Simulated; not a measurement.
# I(V) of Fe(100) / 3 layers MgO / Fe(100), part 2 of 3

Aim: the current through Fe(100) / 3 layers MgO / Fe(100) against voltage, with the density solved under bias.

unnamed code; plane-wave DFT, PBE+D3(BJ), PAW files, collinear spin; relaxation of a short slab with its lowest layers held; PAW set soft_1 (the session's first sound run).

So far. Step 2 (Relaxation of a short slab): The largest force component on a free atom ends at 0.020 eV/Å, under the tolerance of 0.03, after 14 steps.

## 3. Current against voltage

Bulk layers are now laid under and over the relaxed middle, so that the leads repeat exactly. The density is solved on a 7×7 mesh with one point along the slab's normal, since vacuum closes the cell; the transmission takes a finer 18×18 mesh, because tunnelling weighs small parts of the zone. The current is taken at 300 K, and the energy step of 0.036 eV resolves that Fermi function; the density is filled with the wider smearing of 0.1 eV, which the coarser mesh needs. The outer part of each lead acts as a reservoir.

This step: plane-wave DFT, PBE, PAW files, collinear spin; density and current solved under bias between two reservoirs (Landauer), middle relaxed in a short slab, bulk layers laid on; PAW set soft_1.

System of this step: Fe(100) / 3 layers MgO / Fe(100). The cell holds 37 atoms: 31 Fe, 3 O and 3 Mg. Its edges and angles: a = 2.866 Å, b = 2.866 Å, c = 63.862 Å, α = 90.0°, β = 90.0°, γ = 90.0°. It derives from MgO and Fe. Regions: left lead, 16 atoms (16 Fe); barrier, 6 atoms (3 O and 3 Mg); right lead, 15 atoms (15 Fe). Vacuum lies along c.

input.yaml

```yaml
crystal:
  lattice:
    - [2.8665, 0.0, 0.0]
    - [0.0, 2.8665, 0.0]
    - [0.0, 0.0, 63.8620529169]
  atoms:
    - { symbol: Fe, position: [0.5, 0.5, 0.1096112586], spin: 3.0 }
    - { symbol: Fe, position: [0.0, 0.0, 0.1320541639], spin: 3.0 }
    - { symbol: Fe, position: [0.5, 0.5, 0.1544970691], spin: 3.0 }
    - { symbol: Fe, position: [0.0, 0.0, 0.1769399743], spin: 3.0 }
    - { symbol: Fe, position: [0.5, 0.5, 0.1993828795], spin: 3.0 }
    - { symbol: Fe, position: [0.0, 0.0, 0.2218257847], spin: 3.0 }
    - { symbol: Fe, position: [0.5, 0.5, 0.2442686899], spin: 3.0 }
    - { symbol: Fe, position: [0.0, 0.0, 0.2667115951], spin: 3.0 }
    - { symbol: Fe, position: [0.5, 0.5, 0.2891545003], spin: 3.0 }
    - { symbol: Fe, position: [0.0, 0.0, 0.3115974055], spin: 3.0 }
    - { symbol: Fe, position: [0.5, 0.5, 0.3340403107], spin: 3.0 }
    - { symbol: Fe, position: [0.0, 0.0, 0.3564832159], spin: 3.0 }
    - { symbol: Fe, position: [0.5, 0.5, 0.3789261211], spin: 3.0 }
    - { symbol: Fe, position: [0.0, 0.0, 0.4013690264], spin: 3.0 }
    - { symbol: Fe, position: [0.5, 0.5, 0.4247914728], spin: 3.0 }
    - { symbol: Fe, position: [0.0, 0.0, 0.4450134063], spin: 3.0 }
    - { symbol: O, position: [0.0, 0.0, 0.4782249771] }
    - { symbol: Mg, position: [0.5, 0.5, 0.4771031236] }
    - { symbol: O, position: [0.5, 0.5, 0.5116472317] }
    - { symbol: Mg, position: [0.0, 0.0, 0.5116190287] }
    - { symbol: O, position: [0.0, 0.0, 0.5450572044] }
    - { symbol: Mg, position: [0.5, 0.5, 0.5461190161] }
    - { symbol: Fe, position: [0.0, 0.0, 0.5782155606], spin: 3.0 }
    - { symbol: Fe, position: [0.5, 0.5, 0.5986309736], spin: 3.0 }
    - { symbol: Fe, position: [0.0, 0.0, 0.6210738789], spin: 3.0 }
    - { symbol: Fe, position: [0.5, 0.5, 0.6435167841], spin: 3.0 }
    - { symbol: Fe, position: [0.0, 0.0, 0.6659596893], spin: 3.0 }
    - { symbol: Fe, position: [0.5, 0.5, 0.6884025945], spin: 3.0 }
    - { symbol: Fe, position: [0.0, 0.0, 0.7108454997], spin: 3.0 }
    - { symbol: Fe, position: [0.5, 0.5, 0.7332884049], spin: 3.0 }
    - { symbol: Fe, position: [0.0, 0.0, 0.7557313101], spin: 3.0 }
    - { symbol: Fe, position: [0.5, 0.5, 0.7781742153], spin: 3.0 }
    - { symbol: Fe, position: [0.0, 0.0, 0.8006171205], spin: 3.0 }
    - { symbol: Fe, position: [0.5, 0.5, 0.8230600257], spin: 3.0 }
    - { symbol: Fe, position: [0.0, 0.0, 0.8455029309], spin: 3.0 }
    - { symbol: Fe, position: [0.5, 0.5, 0.8679458361], spin: 3.0 }
    - { symbol: Fe, position: [0.0, 0.0, 0.8903887414], spin: 3.0 }
magnetization:
  spin_polarized: true
kpoints:
  mp_grid: { grid: [7, 7, 1] }
hamiltonian:
  xc: pbe
  pseudopotentials: { kind: paw, paw: { folder: soft_1 } }
scf:
  occupations: { method: fermi_dirac, width: 0.1 }
  max_iter: 80
output:
  current_voltage:
    leads: [[5, 7], [30, 32]]
    bias: [0.25, 0.5, 1.0]
    kmesh: [18, 18]
    de: 0.036
    electrode_ends: [15, 22]
  write_potential: true
  write_density: true
  volumetric_format: npy
  elf: true
```

On the command line:

```sh
$ dft run input.yaml --threads 4 --pin off --max-ram 15360MiB --backend cpu --events-out ev --progress --plain --runs-dir out
```

Numbers of over 12 decimals in the logs are rounded to 6 here.

The program printed:

```text
[...]
Crystal: 37 atoms, lattice volume = 524.743 Å³
Basis set: ecut = 420 eV, 10273 PW (Γ)
Bands: 383, of which v1, the nominal top of the filled ones, is band 272 counted from 1 (271 counted from 0)
Symmetry: 8 space group operations
[...]
k-points: 10 of 49
[...]
Starting moments: Σ|m| = 93 μB on 31 of 37 sites
[...]
SCF iter   1: F=—  HF=-146376.025007 eV  |F-HF|=—  |Δ(HF+E_count)|=         —  Δρ=8.38e-2 (↑8.38e-2 ↓5.51e-2)  dr2=1.21e2  dr2_m=1.15e1  M=72.792 μB ∫|m|=73.997 μB  β_m=0.30  ethr=3.10e-3  ⟨swp⟩=6.7  Hψ=30626  notcnv=0  defer=504
[...]
SCF iter  16: F=-146372.624798 eV  HF=-146372.624798 eV  |F-HF|=3.04e-8  |Δ(HF+E_count)|=   3.93e-8  Δρ=1.22e-6 (↑1.22e-6 ↓8.45e-7)  dr2=3.51e-8  dr2_m=1.60e-9  M=73.018 μB ∫|m|=76.750 μB  ethr=7.14e-12  ⟨swp⟩=13.5  Hψ=48414  notcnv=0
SCF 1 converged in 16 iterations: F = -146372.624798 eV  dr2 = 3.51e-8
[...]
bias +0 V, iteration  1: dr2 2.78e-1 eV, mean Fermi level 12.7892 eV
bias +0 V, iteration  2: dr2 1.53e-1 eV, mean Fermi level 12.7919 eV
bias +0 V, iteration  3: dr2 4.44e-3 eV, mean Fermi level 12.7871 eV
bias +0 V, iteration  4: dr2 8.16e-4 eV, mean Fermi level 12.7923 eV
bias +0 V, iteration  5: dr2 1.98e-3 eV, mean Fermi level 12.7907 eV
bias +0 V, iteration  6: dr2 1.01e-3 eV, mean Fermi level 12.7912 eV
bias +0 V, iteration  7: dr2 9.60e-4 eV, mean Fermi level 12.7912 eV
bias +0 V, iteration  8: dr2 1.90e-4 eV, mean Fermi level 12.7919 eV
bias +0 V, iteration  9: dr2 1.79e-4 eV, mean Fermi level 12.7915 eV
bias +0 V, iteration 10: dr2 1.93e-4 eV, mean Fermi level 12.7916 eV
bias +0 V, iteration 11: dr2 1.24e-4 eV, mean Fermi level 12.7917 eV
bias +0 V, iteration 12: dr2 5.71e-5 eV, mean Fermi level 12.7919 eV
bias +0 V, iteration 13: dr2 4.04e-6 eV, mean Fermi level 12.7916 eV
bias +0 V, iteration 14: dr2 2.04e-6 eV, mean Fermi level 12.7918 eV
bias +0 V, iteration 15: dr2 5.16e-6 eV, mean Fermi level 12.7917 eV
bias +0 V, iteration 16: dr2 1.69e-6 eV, mean Fermi level 12.7918 eV
bias +0 V, iteration 17: dr2 1.57e-6 eV, mean Fermi level 12.7917 eV
bias +0 V, iteration 18: dr2 9.42e-8 eV, mean Fermi level 12.7917 eV
bias +0.25 V, iteration  1: dr2 3.72e2 eV, mean Fermi level 12.7935 eV
bias +0.25 V, iteration  2: dr2 4.99e1 eV, mean Fermi level 12.7842 eV
bias +0.25 V, iteration  3: dr2 2.77e-1 eV, mean Fermi level 12.7866 eV
bias +0.25 V, iteration  4: dr2 9.51e-1 eV, mean Fermi level 12.7930 eV
bias +0.25 V, iteration  5: dr2 3.92e-1 eV, mean Fermi level 12.7788 eV
bias +0.25 V, iteration  6: dr2 3.87e-1 eV, mean Fermi level 12.7932 eV
bias +0.25 V, iteration  7: dr2 3.09e-1 eV, mean Fermi level 12.7838 eV
bias +0.25 V, iteration  8: dr2 1.47e-1 eV, mean Fermi level 12.7906 eV
bias +0.25 V, iteration  9: dr2 2.05e-2 eV, mean Fermi level 12.7884 eV
bias +0.25 V, iteration 10: dr2 2.11e-3 eV, mean Fermi level 12.7894 eV
bias +0.25 V, iteration 11: dr2 1.50e-3 eV, mean Fermi level 12.7887 eV
bias +0.25 V, iteration 12: dr2 1.25e-3 eV, mean Fermi level 12.7890 eV
bias +0.25 V, iteration 13: dr2 2.48e-3 eV, mean Fermi level 12.7889 eV
bias +0.25 V, iteration 14: dr2 1.14e-3 eV, mean Fermi level 12.7891 eV
bias +0.25 V, iteration 15: dr2 1.04e-4 eV, mean Fermi level 12.7887 eV
bias +0.25 V, iteration 16: dr2 1.43e-4 eV, mean Fermi level 12.7889 eV
bias +0.25 V, iteration 17: dr2 1.37e-4 eV, mean Fermi level 12.7888 eV
bias +0.25 V, iteration 18: dr2 8.94e-6 eV, mean Fermi level 12.7889 eV
bias +0.25 V, iteration 19: dr2 1.45e-5 eV, mean Fermi level 12.7889 eV
bias +0.25 V, iteration 20: dr2 1.48e-5 eV, mean Fermi level 12.7889 eV
bias +0.25 V, iteration 21: dr2 6.22e-6 eV, mean Fermi level 12.7889 eV
bias +0.25 V, iteration 22: dr2 2.20e-6 eV, mean Fermi level 12.7889 eV
[...]
bias +0.5 V, iteration  6: dr2 6.26e-7 eV, mean Fermi level 12.7861 eV
bias +0.5 V, iteration  7: dr2 2.70e-7 eV, mean Fermi level 12.7861 eV
bias +0.5 V, iteration  8: dr2 1.28e-7 eV, mean Fermi level 12.7861 eV
bias +0.5 V, iteration  9: dr2 1.80e-8 eV, mean Fermi level 12.7861 eV
bias +1 V, iteration  1: dr2 7.68e-5 eV, mean Fermi level 12.7805 eV
bias +1 V, iteration  2: dr2 1.38e-5 eV, mean Fermi level 12.7804 eV
bias +1 V, iteration  3: dr2 8.96e-6 eV, mean Fermi level 12.7804 eV
bias +1 V, iteration  4: dr2 1.51e-5 eV, mean Fermi level 12.7802 eV
bias +1 V, iteration  5: dr2 5.93e-7 eV, mean Fermi level 12.7804 eV
bias +1 V, iteration  6: dr2 1.39e-6 eV, mean Fermi level 12.7804 eV
bias +1 V, iteration  7: dr2 5.03e-7 eV, mean Fermi level 12.7803 eV
bias +1 V, iteration  8: dr2 4.82e-8 eV, mean Fermi level 12.7803 eV
transmission: 473 of 4730 steps passed
transmission: 946 of 4730 steps passed
[...]
transmission: 4840 of 4840 steps passed
[...]
SCF converged after 16 iterations
Magnetization: 73.0183 μB (308.5091 up, 235.4909 down)
Absolute magnetization: 76.7524 μB (∫|ρ↑−ρ↓|, with the PAW one-centre terms)
[...]
Per-site moments (μB) at R_I (Å): [(2.983768, 1.024016), (2.415290, 1.024016), (2.413587, 1.024016), (2.291988, 1.024016), (2.298293, 1.024016), (2.274184, 1.024016), (2.281393, 1.024016), (2.267426, 1.024016), (2.278028, 1.024016), (2.270107, 1.024016), (2.287993, 1.024016), (2.284309, 1.024016), (2.311051, 1.024016), (2.457054, 1.024016), (2.379849, 0.991388), (2.582053, 0.874896), (0.033055, 0.836627), (-0.0040965 [...]
Free energy (F): -146372.624798 eV
[...]
Internal energy: -146371.513313 eV  (E = F + TS)
E sigma→0 (E₀):  -146372.069056 eV
Entropy (-TS):   -1.111485 eV (-30.040 meV/atom)
Fermi energy:    12.785656 eV
[...]
--- Band table (eV; the first three rows and the last of 20) ---
  k-point 0 ↑: bands = [... 268 lower, 11.6678, 11.6706, 11.6854, 11.6854, 11.7026, 11.7095, 11.7135, 11.7386, ... 107 higher]
  k-point 1 ↑: bands = [... 268 lower, 11.5499, 11.5526, 11.6030, 11.6483, 11.6873, 11.6983, 11.7063, 11.7372, ... 107 higher]
  k-point 2 ↑: bands = [... 268 lower, 11.5790, 11.5799, 11.5834, 11.6321, 11.6393, 11.6411, 11.6422, 11.6848, ... 107 higher]
  k-point 9 ↓: bands = [... 268 lower, 14.6842, 14.7072, 14.7182, 14.7192, 14.7364, 14.7389, 14.7429, 14.7501, ... 107 higher]
--- Current–voltage curve ---
  leads      : [5, 7] from 7.00 to 25.63 and [30, 32] from 38.23 to 56.86 Å, reservoirs outside 18.86 and 45.01
  electrodes : end at 28.42 and 36.93 Å
  density    : 405 bands, filled at a thermal energy of 1.000e-1 eV; current at 300 K
  bias (V)   current (A)   every other point   every other energy   edges, levels   drop (V)   electrons moved   misfit (meV)   iterations
        +0      0.0000e0            0.0000e0             0.0000e0        0.0000e0     +0.000            0.00e0           45.7   18
     +0.25     1.4194e-7           1.4047e-7            1.4267e-7       3.5699e-9     +0.249           2.49e-3           45.9   25
      +0.5     2.7173e-7           2.7214e-7            2.7567e-7       6.4329e-9     +0.499           5.00e-3           46.0   9
        +1     4.5704e-7           4.5514e-7            4.5702e-7       2.2590e-8     +0.997           1.00e-2           46.0   8
  At 0 V the conductance is 5.9441e-7 S, 7.2340e12 S/m².
```

Run time: 88 min. Hardware: 4 threads of Arm Neoverse V1, shared host; peak memory 7.3 GiB; 5.4 h of CPU time.

Numbers from this step:

```yaml
free_energy: -146372.6248 eV
energy_at_zero_smearing: -146372.0691 eV
fermi_energy: 12.79 eV
magnetization: 73.02 μB
absolute_magnetization: 76.75 μB
conductance_at_0_v: 7.23e12 S/m²
conductance_at_0_v_per_cell: 0.007672 G₀
current_at_0p25_v: 1.42e-7 A
voltage_drop_at_0p25_v: 0.2494 V
current_at_0p5_v: 2.72e-7 A
voltage_drop_at_0p5_v: 0.4987 V
current_at_1_v: 4.57e-7 A
voltage_drop_at_1_v: 0.9975 V
cell_area: 8.217 Å²
i_v_at_the_lowest_positive_bias_per_cell: 0.007328 G₀
```

Cell area 8.217 Å². Table of current through one cell by bias:

| bias (V) | I (nA) | current ampere up (nA) | current_ampere down (nA) |
| --- | --- | --- | --- |
| 0.000 | 0 | 0 | 0 |
| 0.250 | 142 | 139 | 2.75 |
| 0.500 | 272 | 267 | 4.76 |
| 1.000 | 457 | 451 | 6.37 |

Curves for up to five of the biases; the window between the two Fermi levels is ±V/2. Transmission per spin, zone mean, spin up against energy, zero at the mean Fermi level; read off at these points:

```
energy (eV)     0 V   0.25 V    0.5 V      1 V
     -0.792       -        -        -  0.00110
     -0.720       -        -        -  0.00137
     -0.648       -        -        -  0.00125
     -0.612       -        -        -  0.00759
     -0.540       -        -  0.00570  0.00457
     -0.468       -        -  0.00708  0.00484
     -0.396       -  0.00927  0.00806  0.00494
     -0.360       -  0.00990  0.00863  0.00568
     -0.288  0.0116   0.0109  0.00956  0.00646
     -0.216  0.0129   0.0122   0.0111  0.00772
     -0.144  0.0132   0.0132   0.0126  0.00933
     -0.108  0.0134   0.0137   0.0144   0.0100
     -0.036  0.0140   0.0145   0.0140   0.0111
      0.000  0.0141   0.0138   0.0118   0.0122
      0.036  0.0143   0.0151   0.0146   0.0127
      0.108  0.0136   0.0153   0.0156   0.0145
      0.144  0.0109   0.0150   0.0161   0.0150
      0.180  0.0184   0.0151   0.0158   0.0146
      0.216  0.0172   0.0149   0.0160   0.0160
      0.288  0.0179   0.0144   0.0161   0.0166
      0.360       -   0.0165   0.0150   0.0171
      0.396       -   0.0185   0.0118   0.0172
      0.468       -        -   0.0187   0.0173
      0.540       -        -   0.0195   0.0172
      0.612       -        -        -   0.0154
      0.648       -        -        -   0.0123
      0.720       -        -        -   0.0189
      0.792       -        -        -   0.0197
```

Curves for up to five of the biases; the window between the two Fermi levels is ±V/2. Transmission per spin, zone mean, spin down against energy, zero at the mean Fermi level; read off at these points:

| energy (eV) | 0 V | 0.25 V | 0.5 V | 1 V |
| --- | --- | --- | --- | --- |
| -0.792 | - | - | - | 5.3e-4 |
| -0.720 | - | - | - | 4.2e-4 |
| -0.648 | - | - | - | 4.0e-4 |
| -0.612 | - | - | - | 3.1e-4 |
| -0.540 | - | - | 0.00106 | 8.3e-4 |
| -0.468 | - | - | 0.00101 | 8.1e-4 |
| -0.396 | - | 9.2e-4 | 9.0e-4 | 1.8e-4 |
| -0.360 | - | 8.8e-4 | 8.5e-4 | 1.8e-4 |
| -0.288 | 8.5e-4 | 8.6e-4 | 7.8e-4 | 2.0e-4 |
| -0.216 | 7.6e-4 | 7.4e-4 | 0.00114 | 1.1e-4 |
| -0.144 | 7.0e-4 | 6.4e-4 | 2.7e-4 | 7.9e-5 |
| -0.108 | 6.5e-4 | 5.7e-4 | 1.4e-4 | 5.2e-5 |
| -0.036 | 6.8e-4 | 8.6e-4 | 1.2e-4 | 5.0e-5 |
| 0.000 | 8.2e-4 | 1.7e-4 | 3.3e-4 | 6.1e-5 |
| 0.036 | 0.00432 | 1.2e-4 | 8.4e-5 | 5.4e-5 |
| 0.108 | 2.1e-4 | 1.1e-4 | 6.1e-5 | 8.4e-5 |
| 0.144 | 6.8e-5 | 9.7e-5 | 3.8e-5 | 9.4e-5 |
| 0.216 | 5.2e-5 | 5.8e-5 | 4.5e-5 | 9.8e-5 |
| 0.288 | 3.6e-5 | 2.1e-5 | 3.6e-5 | 1.1e-4 |
| 0.360 | - | 1.8e-5 | 4.1e-5 | 1.2e-4 |
| 0.396 | - | 1.2e-5 | 1.9e-5 | 1.2e-4 |
| 0.468 | - | - | 2.2e-5 | 1.6e-4 |
| 0.540 | - | - | 1.8e-5 | 4.0e-4 |
| 0.612 | - | - | - | 8.9e-5 |
| 0.648 | - | - | - | 4.4e-5 |
| 0.720 | - | - | - | 4.4e-5 |
| 0.792 | - | - | - | 3.6e-5 |

The open channels of the leads at 0 V, zone mean by energy, zero at the Fermi level:

| energy (eV) | channels left up | channels_left down | channels right up | channels_right down |
| --- | --- | --- | --- | --- |
| -0.288 | 2.19 | 1.19 | 2.19 | 1.23 |
| -0.252 | 2.20 | 1.13 | 2.20 | 1.14 |
| -0.216 | 2.17 | 1.10 | 2.17 | 1.10 |
| -0.180 | 2.20 | 1.04 | 2.20 | 1.06 |
| -0.144 | 2.18 | 1.03 | 2.18 | 1.03 |
| -0.108 | 2.10 | 0.994 | 2.10 | 0.981 |
| -0.072 | 2.07 | 0.969 | 2.04 | 0.969 |
| -0.036 | 2.07 | 0.870 | 2.04 | 0.870 |
| 0.000 | 1.93 | 0.883 | 1.93 | 0.870 |
| 0.036 | 1.91 | 0.870 | 1.91 | 0.870 |
| 0.072 | 1.76 | 0.815 | 1.76 | 0.815 |
| 0.108 | 1.54 | 0.796 | 1.54 | 0.821 |
| 0.144 | 1.44 | 0.821 | 1.44 | 0.821 |
| 0.180 | 1.23 | 0.883 | 1.23 | 0.883 |
| 0.216 | 1.21 | 0.907 | 1.21 | 0.907 |
| 0.252 | 1.13 | 0.858 | 1.16 | 0.858 |
| 0.288 | 1.10 | 0.895 | 1.10 | 0.895 |

Hartree potential energy less that at 0 V, planar mean against z:

| z (Å) | 0.25 V (eV) | 0.5 V (eV) | 1 V (eV) |
| --- | --- | --- | --- |
| 0 | -0.0027 | -0.0055 | -0.0104 |
| 2 | 0.0450 | 0.0901 | 0.180 |
| 4 | 0.0919 | 0.184 | 0.368 |
| 6 | 0.123 | 0.246 | 0.492 |
| 8 | 0.122 | 0.244 | 0.489 |
| 10 | 0.122 | 0.244 | 0.489 |
| 12 | 0.122 | 0.244 | 0.488 |
| 14 | 0.122 | 0.244 | 0.488 |
| 16 | 0.122 | 0.243 | 0.487 |
| 18 | 0.121 | 0.243 | 0.486 |
| 20 | 0.122 | 0.244 | 0.487 |
| 22 | 0.122 | 0.244 | 0.487 |
| 24 | 0.122 | 0.244 | 0.487 |
| 26 | 0.122 | 0.243 | 0.487 |
| 28 | 0.123 | 0.247 | 0.495 |
| 30 | 0.0913 | 0.183 | 0.366 |
| 32 | 0.0183 | 0.0362 | 0.0716 |
| 34 | -0.0578 | -0.116 | -0.233 |
| 36 | -0.118 | -0.236 | -0.472 |
| 38 | -0.128 | -0.257 | -0.514 |
| 40 | -0.128 | -0.255 | -0.511 |
| 42 | -0.128 | -0.255 | -0.511 |
| 44 | -0.128 | -0.255 | -0.511 |
| 46 | -0.128 | -0.255 | -0.511 |
| 48 | -0.128 | -0.255 | -0.510 |
| 50 | -0.128 | -0.255 | -0.511 |
| 52 | -0.128 | -0.256 | -0.511 |
| 54 | -0.128 | -0.256 | -0.511 |
| 56 | -0.128 | -0.256 | -0.511 |
| 58 | -0.128 | -0.256 | -0.512 |
| 60 | -0.0945 | -0.189 | -0.377 |
| 62 | -0.0471 | -0.0945 | -0.188 |

Spin density in the ca plane at fractional y = 0.000, with atoms of Fe and O and Mg within 0.2 Å of it.

Values in e/Å³, 5 rows by 16 columns, each cell a mean:
```
0.1 1.7 0.1 0.2 1.8 0.0 0.6 1.6 0.0 0.0 0.0 0.0 0.0 0.0 0.0 1.8
0.0 0.1 0.0 0.0 0.1 0.0 0.0 0.1 0.0 0.0 0.0 0.0 0.0 0.0 0.0 0.1
0.0 0.0 0.0 0.0 0.0 0.0 0.0 0.0 0.0 0.0 0.0 0.0 0.0 0.0 0.0 0.0
0.0 0.3 0.0 0.0 0.3 0.0 0.1 0.3 0.0 0.0 0.0 0.0 0.0 0.0 0.0 0.3
0.2 2.7 0.2 0.3 2.8 0.1 1.0 2.5 0.0 0.0 0.0 0.0 0.0 0.0 0.0 2.8
```
Columns run along c (16.0 Å, from fractional 0.34 to 0.59 of the cell), rows up along a (2.9 Å). Atoms in or near the plane, at fractional coordinates: Fe at (0.36, 0.00), Fe at (0.40, 0.00), Fe at (0.45, 0.00), O at (0.48, 0.00), Mg at (0.51, 0.00), O at (0.55, 0.00), Fe at (0.58, 0.00).

ELF in the ca plane at fractional y = 0.000, with atoms of Fe and O and Mg within 0.2 Å of it. It is the smooth field of the valence electrons, not physical close to the nuclei.

Values, 5 rows by 16 columns, each cell a mean:
```
0.48 0.27 0.69 0.69 0.18 0.19 0.64 0.71 0.27 0.51 0.27 0.36 0.40 0.27 0.42 0.34
0.22 0.16 0.44 0.38 0.05 0.05 0.33 0.47 0.16 0.22 0.36 0.23 0.23 0.36 0.22 0.24
0.35 0.21 0.14 0.11 0.07 0.07 0.10 0.14 0.20 0.33 0.36 0.32 0.33 0.35 0.32 0.34
0.24 0.17 0.61 0.55 0.07 0.08 0.49 0.65 0.17 0.24 0.34 0.23 0.23 0.35 0.23 0.23
0.61 0.33 0.64 0.68 0.19 0.19 0.64 0.64 0.31 0.65 0.25 0.43 0.50 0.24 0.52 0.41
```
Columns run along c (16.0 Å, from fractional 0.44 to 0.69 of the cell), rows up along a (2.9 Å). Atoms in or near the plane, at fractional coordinates: Fe at (0.45, 0.00), O at (0.48, 0.00), Mg at (0.51, 0.00), O at (0.55, 0.00), Fe at (0.58, 0.00), Fe at (0.62, 0.00), Fe at (0.67, 0.00).

Electrostatic potential energy in the ca plane at fractional y = 0.000, with atoms of Fe and O and Mg within 0.2 Å of it. With pseudopotentials it is smooth inside the atoms' cores, unlike the true potential.

Values in eV, 5 rows by 16 columns, each cell a mean:
```
-37   3  -2 -36   7 -12 -31   3 -16   3 -37   6 -19   4 -35  -7
  3  13  12   3  14  10   4  13  12  11   6  12  12  13   3  11
 14  14  14  13  14  14  13  13  12  13  11  13  12  13  13  14
-10  11   9 -10  12   3  -7  11   6  10  -5  11   5  11  -9   6
-43  -1  -6 -42   5 -18 -37  -1 -25  -1 -45   3 -28   0 -41 -11
```
Columns run along c (16.0 Å, from fractional 0.35 to 0.60 of the cell; values clipped at the 3rd and 97th percentile), rows up along a (2.9 Å). Atoms in or near the plane, at fractional coordinates: Fe at (0.36, 0.00), Fe at (0.40, 0.00), Fe at (0.45, 0.00), O at (0.48, 0.00), Mg at (0.51, 0.00), O at (0.55, 0.00), Fe at (0.58, 0.00).

The biased cycles converged, and the potential of a lead differs from one period to the next by at most 46 meV, within some hundredths of an eV as wanted.

By hand: at 1 V the transmission averages 0.00587 per spin between −V/2 and V/2, so I ≈ G0 T V = 7.748×10⁻⁵ S × 0.00587 × 1 V = 4.5e-7 A, against 4.6e-7 A from the program's sum.

## 4. Slope of the curve

This step: plane-wave DFT, PBE, PAW files, collinear spin; density and current solved under bias between two reservoirs (Landauer), differences of the sweep; PAW set soft_1.

The dI/dV by differences by bias:

```
bias (V)  dI/dV by differences (G0 a cell)
   0.125                           0.00733
   0.375                           0.00670
   0.750                           0.00478
```

(Continued in part 3 of 3.)

[Logs are printed without paths, hosts, clocks, repeated set-up lines and the standing remarks that a program may print on its own settings, such as how far it seeks lower states.]

[Hosts, paths, dates, database ids (printed as entryN), source tags and the programs' standing remarks are cut or masked in the printed files.]
